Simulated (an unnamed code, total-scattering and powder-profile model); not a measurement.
# Local structure from G(r)

The sample is crystalline InCu2SiS4. G(r) = 4πr[ρ(r) − ρ₀] is calculated in real space: each pair gives a Gaussian of variance (Ui + Uj)(1 − δ₂/r² + Qbroad²r²) and weight bi bj/⟨b⟩², damped by exp(−(Qdamp r)²/2) and cut at Qmax. Settings: X-ray weights (bi = Z), Uiso In 0.0073, Cu 0.0069, S 0.0089, Si 0.0105 Å², Qmax 24 Å⁻¹, Qdamp 0.04 Å⁻¹, Qbroad 0.017 Å⁻¹, δ₂ 2 Å², r up to 10.0 Å.

```text
 0.90  -0.56   1.00  -0.62   1.10  -0.68   1.20  -0.74
 1.30  -0.80   1.40  -0.86   1.50  -0.92   1.60  -0.99
 1.70  -1.05   1.80  -1.10   1.90  -1.14   2.00  -0.97
 2.10  -0.55   2.20   0.31   2.30   1.45   2.40   1.18
 2.50  -0.36   2.60  -0.52   2.70   0.27   2.80  -0.17
 2.90  -1.19   3.00  -1.75   3.10  -1.90   3.20  -1.87
 3.30  -1.85   3.40  -1.60   3.50  -1.04   3.60   0.73
 3.70   3.92   3.80   5.21   3.90   3.37   4.00   1.76
 4.10   1.38   4.20   1.06   4.30   0.88   4.40   0.53
 4.50   0.02   4.60  -0.17   4.70  -0.44   4.80  -0.52
 4.90  -0.20   5.00  -0.60   5.10  -1.81   5.20  -2.74
 5.30  -3.12   5.40  -3.12   5.50  -2.62   5.60  -1.24
 5.70   0.73   5.80   1.64   5.90   0.77   6.00  -0.56
 6.10  -0.89   6.20   0.76   6.30   3.31   6.40   3.39
 6.50   0.60   6.60  -1.79   6.70  -1.45   6.80   1.17
 6.90   2.82   7.00   1.32   7.10  -0.55   7.20  -0.51
 7.30  -0.34   7.40  -0.60   7.50  -0.17   7.60   0.61
 7.70   1.52   7.80   2.43   7.90   2.03   8.00   0.59
 8.10  -0.33   8.20  -1.13   8.30  -2.27   8.40  -2.54
 8.50  -2.03   8.60  -1.86   8.70  -1.95   8.80  -1.29
 8.90   0.29   9.00   1.29   9.10   0.43   9.20  -1.36
 9.30  -1.97   9.40  -0.68   9.50   0.96   9.60   1.91
 9.70   2.44   9.80   1.56   9.90  -0.70  10.00  -2.13
```
(pairs of r in Å and G in Å⁻²)

Q: Which pairs make the first peaks, at what distances and how many?

| maximum (Å) | G (Å⁻²) | heaviest pairs near it |
| --- | --- | --- |
| 2.34 | 1.6 | Cu–S 2.350 Å, 4 per Cu on average; S–Si 2.159 Å, 1 per S on average |
| 2.72 | 0.3 | In–S 2.729 Å, 4 per In on average |
| 3.78 | 5.3 | In–Cu 3.781 Å, 8 per In on average; Cu–Si 3.781 Å, 4 per Cu on average; S–S 3.676 Å, 4 per S on average |

Weights bi bj/⟨b⟩² an atom pair: In–In 4.49, In–Cu 2.66, In–S 1.47, In–Si 1.28, Cu–Cu 1.57, Cu–S 0.87, Cu–Si 0.76, S–S 0.48, S–Si 0.42, Si–Si 0.37.

Some elements scatter nearly alike (S and Si), so their split among the neighbours comes from the model, not from G(r).

Below the shortest distance G follows −4πρ₀r with ρ₀ = 0.0491 Å⁻³, a slope of -0.617 Å⁻³. The cut at Qmax adds ripples of period 2π/Qmax = 0.26 Å.

The structure:

Space group I-42m (no. 121), a = 5.7748 Å, c = 9.7658 Å.

```
site  atom       x       y       z
  2a    In       0       0       0
  4d    Cu     1/2       0     1/4
  8i     S  0.7918  0.7918  0.3638
  2b    Si     1/2     1/2       0
```

A made-up structure: cell and coordinates come from a PBE relaxation of a made-up starting structure.

Measured cost: 2.6 min on 4 threads of Arm Neoverse V1, shared host (unnamed code, cell relaxation, PBE, spin-polarised, InCu2SiS4, 8 atoms, k-mesh 7×7×7, cutoff 420 eV).

[Logs are printed without paths, hosts, clocks, repeated set-up lines and the standing remarks that a program may print on its own settings, such as how far it seeks lower states.]

[A formula made up here can match a known compound.]
